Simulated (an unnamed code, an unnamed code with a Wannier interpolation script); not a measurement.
An input for the unnamed code (WSO (2H monolayer (Janus))):

```yaml
crystal:
  lattice:
    - [3.005420672, 0.0, 0.0]
    - [-1.502710336, 2.602770651, 0.0]
    - [0.0, 0.0, 28.8]
  atoms:
    - { symbol: W, position: [0.3333333333, 0.6666666667, 0.5081439439] }
    - { symbol: O, position: [0.6666666667, 0.3333333333, 0.548618093] }
    - { symbol: S, position: [0.6666666667, 0.3333333333, 0.451381907] }
  periodic: [true, true, false]
kpoints:
  mp_grid: { grid: [6, 6, 1] }
  band_path:
    path:
      - [0, 0, 0]
      - [0.5, 0, 0]
      - [0.3333333333333, 0.3333333333333, 0]
      - [0, 0, 0]
    npoints: 10
hamiltonian:
  xc: hse06
scf:
  occupations: { method: fixed }
  n_extra_bands: 5
output:
  eigenvalues: true
```

```sh
dft run input.yaml --threads 8 --pin off --max-ram 18432MiB --backend cpu --events-out ev --progress --plain --runs-dir out
```

How long will it take on 8 threads of Arm Neoverse V1, shared host, and how much memory?

It took 1.8 min; on shared hardware allow 53 s to 3.5 min. Peak host memory was 2.6 GiB. The sizes that set the cost: 4249 plane waves a state, 7 irreducible k points and 17 SCF cycles.

Exact exchange couples every pair of k points and filled bands, so it costs far more than a semilocal run.

[Paths, hosts, dates, memory and timing lines, banners, echoed tables and standing remarks are left out of the program output.]

[Logs are printed without paths, hosts, clocks, repeated set-up lines and the standing remarks that a program may print on its own settings, such as how far it seeks lower states.]

[Runs of the session that timed out or met a known fault of the program may be left out.]

[Hosts, paths, dates, database ids (printed as entryN), source tags and the programs' standing remarks are cut or masked in the printed files.]
